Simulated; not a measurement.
# 1T-IrS2 monolayer in a perpendicular field, part 2 of 2

Wanted: the out-of-plane response of the 1T-IrS2 monolayer. A positive field points along +c.

Plane-wave DFT, PBE-D3(BJ), built-in PAW (set soft_1); PAW set soft_1.

So far. Step 2 (Relaxing the slab): The lattice constant a goes from 3.352 to 3.530 Å.

**3. Single point, field 0**

A sawtooth potential applies the field, turning back in the middle of the vacuum. With the dipole correction the typed value is the field outside the slab. The induced dipole is small, so the SCF threshold is tight.

The cell differs from the one that the last finished run ended in (c 36.228 → 20.419 Å).

Contents of input.yaml:

```yaml
crystal:
  lattice:
    - [3.5303980663, 0.0, 0.0]
    - [-1.7651990332, 3.0574144109, 0.0]
    - [0.0, 0.0, 20.4185004814]
  atoms:
    - { symbol: S, position: [0.6666666667, 0.3333333333, 0.4407767362] }
    - { symbol: Ir, position: [0.0, 0.0, 0.5] }
    - { symbol: S, position: [0.3333333333, 0.6666666667, 0.5592232638] }
kpoints:
  mp_grid: { grid: [18, 18, 1] }
  band_path:
    path: [[0, 0, 0], [0.5, 0, 0], [0.33333333, 0.33333333, 0], [0, 0, 0]]
    npoints: 16
hamiltonian:
  xc: pbe
  dispersion: d3bj
  pseudopotentials: { kind: paw, paw: { folder: soft_1 } }
scf:
  occupations: { method: fermi_dirac, width: 0.02585 }
  convergence: { dr2_threshold: 1.0e-10 }
efield:
  axis: 3
  dipole_correction: true
  ramp_position: 0.97
  ramp_width: 0.06
  amplitude: 0
output:
  dos: { projected: true, e_range: [-6, 5] }
  write_potential: true
  write_density: true
  volumetric_format: npy
  elf: true
```

On the command line:

```
$ dft run input.yaml --threads 2 --pin off --max-ram 3072MiB --backend cpu --events-out ev --progress --plain --runs-dir out
```

Numbers of over 12 decimals in the logs are rounded to 6 here.

Output:

```text
[...]
Crystal: 3 atoms, lattice volume = 220.395 Å³
Basis set: ecut = 420 eV, 4311 PW (Γ)
Bands: 19, of which v1, the nominal top of the filled ones, is band 15 counted from 1 (14 counted from 0)
Symmetry: 6 space group operations
k-points: 37 of 324 (time reversal used)
[...]
SCF iter   1: F=—  HF=-13742.558252 eV  |F-HF|=—  |Δ(HF+E_count)|=         —  Δρ=2.40e-2  dr2=5.71e-1  ethr=1.94e-3  p=0.000 e·Å  D=2.60e-14 V/Å  ΔV_dip=-0.00 eV  dr2_dipole=6.76e-10  V_vac-E_F(+/−)=6.67/6.67 eV  ⟨swp⟩=1.0  Hψ=6455  notcnv=0
efield: sawtooth ramp at fractional position 0.9700 (set: `efield.ramp_position`, or a place that a band, a saddle search or an elastic batch's reference lends), width 0.0600; the density the first Hamiltonian is built on has a dipole p = 0.000 e·Å; the dipole correction subtracts the counter field D = 2.60e-14 V/Å, which shifts the + side's vacuum level by -0.00 eV against the − side's; the planar-averaged density in the ramp window peaks in size at 7.7e-7 e/Å³
[...]
SCF iter   2: F=—  HF=-13742.461473 eV  |F-HF|=—  |Δ(HF+E_count)|=   9.68e-2  Δρ=5.43e-3  dr2=7.36e-2  ethr=1.94e-3  p=-0.000 e·Å  D=-1.22e-5 V/Å  ΔV_dip=0.00 eV  dr2_dipole=2.60e-10  V_vac-E_F(+/−)=5.98/5.98 eV  ⟨swp⟩=3.3  Hψ=1536  notcnv=0
[...]
SCF iter  10: F=-13742.444613 eV  HF=-13742.444613 eV  |F-HF|=1.27e-11  |Δ(HF+E_count)|=  1.89e-10  Δρ=1.09e-7  dr2=2.16e-11  ethr=1.00e-12  p=0.000 e·Å  D=8.12e-9 V/Å  ΔV_dip=-0.00 eV  dr2_dipole=1.68e-14  V_vac-E_F(+/−)=5.80/5.80 eV  ⟨swp⟩=6.0  Hψ=2465  notcnv=0
SCF 1 converged in 10 iterations: F = -13742.444613 eV  dr2 = 2.16e-11
[...]
NSCF: frozen V_eff on 49 k-points
efield: sawtooth ramp at fractional position 0.9700 (kept from the solve that this one continues, or follows in the run), width 0.0600; the density the first Hamiltonian is built on has a dipole p = 0.000 e·Å; the dipole correction subtracts the counter field D = 8.12e-9 V/Å, which shifts the + side's vacuum level by -0.00 eV against the − side's; the planar-averaged density in the ramp window peaks in size at 9.1e-7 e/Å³
WARN: The output density's exchange-correlation potential varies sharply where the density is thin. Do not read a vacuum level from v_tot or v_xc, or from such a field of the output density. On a cell that repeats whose density bears no net charge and no dipole along the vacuum's axis use v_es (v_loc + v_h of the components); under efield.dipole_correction with no amplitude use v_es + v_field, which holds any externa [...]
SCF converged after 10 iterations
Free energy (F): -13742.444613 eV
[...]
Internal energy: -13742.437365 eV  (E = F + TS)
E sigma→0 (E₀):  -13742.440989 eV
Entropy (-TS):   -0.007248 eV (-2.416 meV/atom)
Fermi energy:    -1.763521 eV
Dipole field:    D = -0.000000 V/Å  (p = -0.000000 e·Å, saw-weighted, corrected)
Work function:   Φ+ = 5.8029 eV   Φ− = 5.8029 eV
Levels:          The Fermi level and band energies are counted from a zero that moves with the ramp; work functions are not
[...]
--- Band table (eV; the first three rows and the last of 37) ---
  k-point 0: bands = [... 11 lower, -2.8884, -2.3796, -2.3796, -2.0992, 1.9441, 1.9441, 3.2948, 3.5456]
  k-point 1: bands = [... 11 lower, -2.8139, -2.6721, -2.3067, -1.8466, 1.7043, 1.8782, 3.3754, 3.6259]
  k-point 2: bands = [... 11 lower, -3.0105, -2.6179, -2.1460, -1.5971, 1.1989, 1.7174, 3.5933, 3.8115]
  k-point 36: bands = [... 11 lower, -4.3732, -3.6448, -1.9640, -1.9640, 0.8639, 0.8639, 5.3174, 6.9908]
```

It took 15 s on 2 threads of Arm Neoverse V1, shared host; peak memory 0.48 GiB.

This step gave:

```
energy at zero smearing   : -13742.4410 eV
work function, upper face : 5.803 eV
dipole along the normal   : -1.93e-7 e·Å
```

Running mean over a fixed 2.7 Å (it still follows the layers) of the planar mean; the ramp of the sawtooth is left out. Electron's electrostatic potential energy less the Fermi level against z:

| z (Å) | electron's electrostatic potential energy less the Fermi level (eV) |
| --- | --- |
| 2.84 | 5.80 |
| 3.26 | 5.80 |
| 3.69 | 5.80 |
| 3.97 | 5.80 |
| 4.40 | 5.80 |
| 4.82 | 5.80 |
| 5.25 | 5.80 |
| 5.67 | 5.79 |
| 5.96 | 5.78 |
| 6.38 | 5.71 |
| 6.81 | 5.45 |
| 7.23 | 4.51 |
| 7.66 | 2.73 |
| 8.08 | 0.571 |
| 8.37 | -1.10 |
| 8.79 | -4.01 |
| 9.22 | -6.95 |
| 9.64 | -9.15 |
| 10.07 | -10.0 |
| 10.35 | -10.0 |
| 10.78 | -9.15 |
| 11.20 | -6.95 |
| 11.63 | -4.01 |
| 12.05 | -1.10 |
| 12.34 | 0.571 |
| 12.76 | 2.73 |
| 13.19 | 4.51 |
| 13.61 | 5.45 |
| 14.04 | 5.71 |
| 14.46 | 5.78 |
| 14.75 | 5.79 |
| 15.17 | 5.80 |
| 15.60 | 5.80 |
| 16.02 | 5.80 |
| 16.45 | 5.80 |
| 16.73 | 5.80 |
| 17.16 | 5.80 |
| 17.58 | 5.80 |

The density of states has structure finer than the step of the table below, so its rows give means over 0.25 eV, whole bins alone (the curve runs from -6 to 1.99 eV). Peaks (eV: height): -5.610: 20.6, -5.340: 8.79, -5.230: 8.81, -3.850: 5.31, -1.510: 6.19, -1.290: 6.14, 0.090: 5.11.

Table of density of states by energy, zero at the Fermi level; means over each step:

energy (eV), density of states (states/eV a cell) and a bar:
```
    -5.75        1.9 #########
    -5.50        3.9 ###################
    -5.25        6.3 ##############################
    -5.00        3.3 ################
    -4.75        3.3 ################
    -4.50        1.6 #######
    -4.25        1.0 #####
    -4.00        2.8 #############
    -3.75        3.6 #################
    -3.50        3.2 ###############
    -3.25        1.8 #########
    -3.00        2.1 ##########
    -2.75        1.4 ######
    -2.50        1.3 ######
    -2.25        0.9 ####
    -2.00        1.8 #########
    -1.75        2.9 ##############
    -1.50        4.0 ###################
    -1.25        3.6 #################
    -1.00        3.0 ##############
    -0.75        3.8 ##################
    -0.50        2.6 ############
    -0.25        3.4 ################
     0.00        3.6 #################
     0.25        1.8 #########
     0.50        0.0
```

Projected DOS per atom over height of the atomic layer and energy from the Fermi level. Layers: S Ir S from below.

Ten even steps from '0' (0.00 states/eV) to '9' (3.05 states/eV), each cell a mean:
```
000
000
000
000
010
353
242
343
252
191
232
101
111
131
131
343
232
111
333
373
363
111
```
Columns: height of the atomic layer (Å) from 9 to 11.4; rows upwards: energy from the Fermi level (eV) from -5.96 to 1.96.

Electronic bands along the path, in eV, zero at the Fermi level:

| point | band 12 | band 13 | band 14 | band 15 | band 16 | band 17 | band 18 | band 19 |
| --- | --- | --- | --- | --- | --- | --- | --- | --- |
| Γ | -1.12 | -0.62 | -0.62 | -0.34 | 3.71 | 3.71 | 5.06 | 5.31 |
| halfway | -1.67 | -0.63 | -0.24 | 0.20 | 2.22 | 3.19 | 5.97 | 6.33 |
| M | -1.79 | -1.52 | -1.33 | -1.12 | 3.48 | 3.49 | 5.69 | 6.41 |
| halfway | -2.20 | -1.61 | -0.79 | -0.35 | 2.74 | 3.22 | 6.39 | 7.47 |
| K | -2.61 | -1.88 | -0.20 | -0.20 | 2.63 | 2.63 | 7.08 | 8.75 |
| halfway | -1.49 | -0.94 | -0.07 | 0.09 | 2.44 | 2.64 | 6.55 | 6.57 |
| Γ | -1.12 | -0.62 | -0.62 | -0.34 | 3.71 | 3.71 | 5.06 | 5.31 |

Electrostatic potential energy in the ca plane at fractional y = 0.000, with atoms of Ir within 0.2 Å of it. With pseudopotentials it is smooth inside the atoms' cores, unlike the true potential.

Ten even steps from '0' (-46 eV) to '9' (4 eV), each cell a mean:
```
99999999999999999999860000389999999999999999
99999999999999999999984102689999999999999999
99999999999999999999988777889999999999999999
99999999999999999998888998888999999999999999
99999999999999999998888998888999999999999999
99999999999999999999888888888999999999999999
99999999999999999999986445889999999999999999
99999999999999999999971000589999999999999999
99999999999999999999850000289999999999999999
```
Columns run along c (16.0 Å, from fractional 0.08 to 0.86 of the cell; values clipped at the 3rd and 97th percentile), rows up along a (3.5 Å). Atoms in or near the plane, at fractional coordinates: Ir at (0.50, 0.00).

ELF in the ca plane at fractional y = 0.000, with atoms of Ir within 0.2 Å of it. It is the smooth field of the valence electrons, not physical close to the nuclei.

Ten even steps from '0' (0.00) to '9' (0.69), each cell a mean:
```
00000000000000000002357778642100000000000000
00000000000000000013445775443210000000000000
00000000000000001356764444577542000000000000
00000000000000013689986325899974200000000000
00000000000000014799996324899985210000000000
00000000000000012578885334788763100000000000
00000000000000000134554554455321000000000000
00000000000000000012346887532100000000000000
00000000000000000002358768742100000000000000
```
Columns run along c (16.0 Å, from fractional 0.08 to 0.86 of the cell), rows up along a (3.5 Å). Atoms in or near the plane, at fractional coordinates: Ir at (0.50, 0.00).

Valence density in the ca plane at fractional y = 0.000, with atoms of Ir within 0.2 Å of it. It is the smooth field of the valence electrons, not physical close to the nuclei.

Ten steps, logarithmic in the rise over the least value, from '0' (0.0 e/Å³) to '9' (9.3 e/Å³), each cell a mean:
```
00000000000000000001248998631000000000000000
00000000000000000001235776431100000000000000
00000000000000000012233444332100000000000000
00000000000000000012333223333210000000000000
00000000000000000112333223333210000000000000
00000000000000000012333333332110000000000000
00000000000000000011234565332100000000000000
00000000000000000001247897531100000000000000
00000000000000000001258999631000000000000000
```
Columns run along c (16.0 Å, from fractional 0.08 to 0.86 of the cell), rows up along a (3.5 Å). Atoms in or near the plane, at fractional coordinates: Ir at (0.50, 0.00).

The work function of the upper face is 5.80 eV.

**4. Single point, field 0.1 V/Å**

Changes to input.yaml since step 3:

```diff
@@ -24,7 +24,6 @@
   dipole_correction: true
-  ramp_position: 0.97
-  ramp_width: 0.06
-  amplitude: 0
+  ramp_position: 0.9388
+  ramp_width: 0.1224
+  amplitude: 0.1
 output:
-  dos: { projected: true, e_range: [-6, 5] }
   write_potential: true
@@ -32,2 +31 @@
   volumetric_format: npy
-  elf: true
```

Output:

```text
[...]
Crystal: 3 atoms, lattice volume = 220.395 Å³
Basis set: ecut = 420 eV, 4311 PW (Γ)
Bands: 19, of which v1, the nominal top of the filled ones, is band 15 counted from 1 (14 counted from 0)
Symmetry: 6 space group operations
k-points: 37 of 324 (time reversal used)
[...]
--- Band table (eV; the first three rows and the last of 37) ---
  k-point 0: bands = [... 11 lower, -2.8891, -2.3801, -2.3801, -2.0995, 1.9436, 1.9436, 3.1869, 3.6103]
  k-point 1: bands = [... 11 lower, -2.8147, -2.6725, -2.3071, -1.8470, 1.7039, 1.8777, 3.2587, 3.7017]
  k-point 2: bands = [... 11 lower, -3.0110, -2.6185, -2.1464, -1.5976, 1.1984, 1.7170, 3.4535, 3.9142]
  k-point 36: bands = [... 11 lower, -4.3737, -3.6452, -1.9676, -1.9614, 0.8589, 0.8679, 5.3164, 6.9677]
[key lines of the parts left out:]
SCF converged after 11 iterations
Free energy (F): -13742.445958 eV
Fermi energy:    -1.763991 eV
Dipole field:    D = 0.022090 V/Å  (p = 0.026905 e·Å, saw-weighted, corrected)
```

Elapsed: 15 s, on 2 threads; peak memory 0.46 GiB; 30 s of CPU time.

The dipole is 0.0269 e·Å.

**5. Atoms held, field -0.1 V/Å**

Changes to input.yaml since step 4:

```diff
@@ -26,3 +26,3 @@
   ramp_width: 0.1224
-  amplitude: 0.1
+  amplitude: -0.1
 output:
```

Output:

```text
[...]
Crystal: 3 atoms, lattice volume = 220.395 Å³
Basis set: ecut = 420 eV, 4311 PW (Γ)
Bands: 19, of which v1, the nominal top of the filled ones, is band 15 counted from 1 (14 counted from 0)
Symmetry: 6 space group operations
k-points: 37 of 324 (time reversal used)
[...]
--- Band table (eV; the first three rows and the last of 37) ---
  k-point 0: bands = [... 11 lower, -2.8891, -2.3801, -2.3801, -2.0995, 1.9437, 1.9437, 3.1869, 3.6103]
  k-point 1: bands = [... 11 lower, -2.8147, -2.6725, -2.3071, -1.8470, 1.7039, 1.8777, 3.2587, 3.7017]
  k-point 2: bands = [... 11 lower, -3.0110, -2.6185, -2.1464, -1.5976, 1.1984, 1.7170, 3.4535, 3.9142]
  k-point 36: bands = [... 11 lower, -4.3736, -3.6452, -1.9676, -1.9614, 0.8589, 0.8679, 5.3164, 6.9677]
[key lines of the parts left out:]
SCF converged after 10 iterations
Free energy (F): -13742.445958 eV
Fermi energy:    -1.763982 eV
Dipole field:    D = -0.022091 V/Å  (p = -0.026907 e·Å, saw-weighted, corrected)
```

Wall time 15 s (2 threads); peak memory 0.46 GiB.

The dipole is -0.0269 e·Å.

**6. Response, atoms held**

This step: plane-wave DFT, PBE-D3(BJ), built-in PAW (set soft_1); response to a field along the normal, atoms held; PAW set soft_1.

The dipoles give the slope, and the difference of two potentials shows where the field is screened.

Numbers from this step:

* equivalent conductor thickness p/(ε₀AE): 4.511 Å
* distance between the outer atoms: 2.419 Å

Table of dipole of the cell by applied field:

| applied field (V/Å) | dipole of the cell (e·Å) |
| --- | --- |
| -0.1000 | -0.0269 |
| 0.0000 | -1.9e-7 |
| 0.1000 | 0.0269 |

Local field over the applied field, running mean. From the potentials at -0.1 and 0.1 V/Å; running mean over 2.5 Å. Table of local field over applied field by z:

| z (Å) | local field over applied field |
| --- | --- |
| 4.11 | 1.000 |
| 4.54 | 0.999 |
| 4.96 | 0.997 |
| 5.39 | 0.992 |
| 5.81 | 0.981 |
| 6.24 | 0.954 |
| 6.66 | 0.897 |
| 7.09 | 0.794 |
| 7.52 | 0.652 |
| 7.94 | 0.502 |
| 8.37 | 0.354 |
| 8.79 | 0.215 |
| 9.22 | 0.109 |
| 9.64 | 0.0516 |
| 10.07 | 0.0394 |
| 10.35 | 0.0394 |
| 10.78 | 0.0516 |
| 11.20 | 0.109 |
| 11.63 | 0.215 |
| 12.05 | 0.354 |
| 12.48 | 0.503 |
| 12.90 | 0.652 |
| 13.33 | 0.794 |
| 13.75 | 0.897 |
| 14.18 | 0.954 |
| 14.60 | 0.981 |
| 15.03 | 0.992 |
| 15.46 | 0.997 |
| 15.88 | 0.999 |
| 16.31 | 1.000 |

Electrons, planar mean, per unit field. Table of induced electron density by z:

| z (Å) | induced electron density (e/Å³ per V/Å) |
| --- | --- |
| 4.5 | 4.3e-6 |
| 5.0 | 1.4e-5 |
| 5.5 | 4.3e-5 |
| 6.0 | 1.3e-4 |
| 6.5 | 3.7e-4 |
| 7.0 | 9.9e-4 |
| 7.5 | 0.00234 |
| 8.0 | 0.00387 |
| 8.5 | 0.00237 |
| 9.0 | 1.2e-5 |
| 9.5 | 9.4e-4 |
| 10.0 | -9.0e-5 |
| 10.5 | 9.0e-5 |
| 11.0 | -9.6e-4 |
| 11.5 | 2.9e-5 |
| 12.0 | -0.00290 |
| 12.5 | -0.00373 |
| 13.0 | -0.00206 |
| 13.5 | -8.5e-4 |
| 14.0 | -3.1e-4 |
| 14.5 | -1.1e-4 |
| 15.0 | -3.6e-5 |
| 15.5 | -1.1e-5 |
| 16.0 | -3.5e-6 |

By hand: between -0.1 and 0.1 V/Å the dipole changes by 0.05381 e·Å, a slope of 0.2691 e·Å²/V. A perfect conductor of thickness t has p = ε₀AEt, so t = 180.95 × 0.2691 / 10.794 = 4.51 Å (e/ε₀ = 180.95 V·Å, A in Å²).

The induced dipole is that of a conductor 4.51 Å thick.

**7. What came out**

| Quantity | Value |
| --- | --- |
| gap without field | none |
| work function, upper face | 5.80 eV |
| equivalent conductor thickness, atoms held | 4.51 Å |

**Reading.** The induced dipole equals that of a perfect conductor 4.51 Å thick, while the outer atoms lie 2.42 Å apart. There is no gap over 0.03 eV, with or without the field. The first relaxation ran with spin and lost its moment, and the later runs have none; other magnetic states were not tried. Spin-orbit coupling is left out, which matters for the bands of elements this heavy.

[Logs are printed without paths, hosts, clocks, repeated set-up lines and the standing remarks that a program may print on its own settings, such as how far it seeks lower states.]

[Hosts, paths, dates, database ids (printed as entryN), source tags and the programs' standing remarks are cut or masked in the printed files.]

[Maps of the electrostatic potential energy from the program leave out the sawtooth potential of an applied field or a dipole correction, so their vacuum need not be flat; planar profiles and work functions include it.]

[The density of states shown here was stored with 400 of the rows of the run's finer table, so its peaks can read low, often by over a quarter, or be missed, and its means over a window can be off by a tenth or more.]
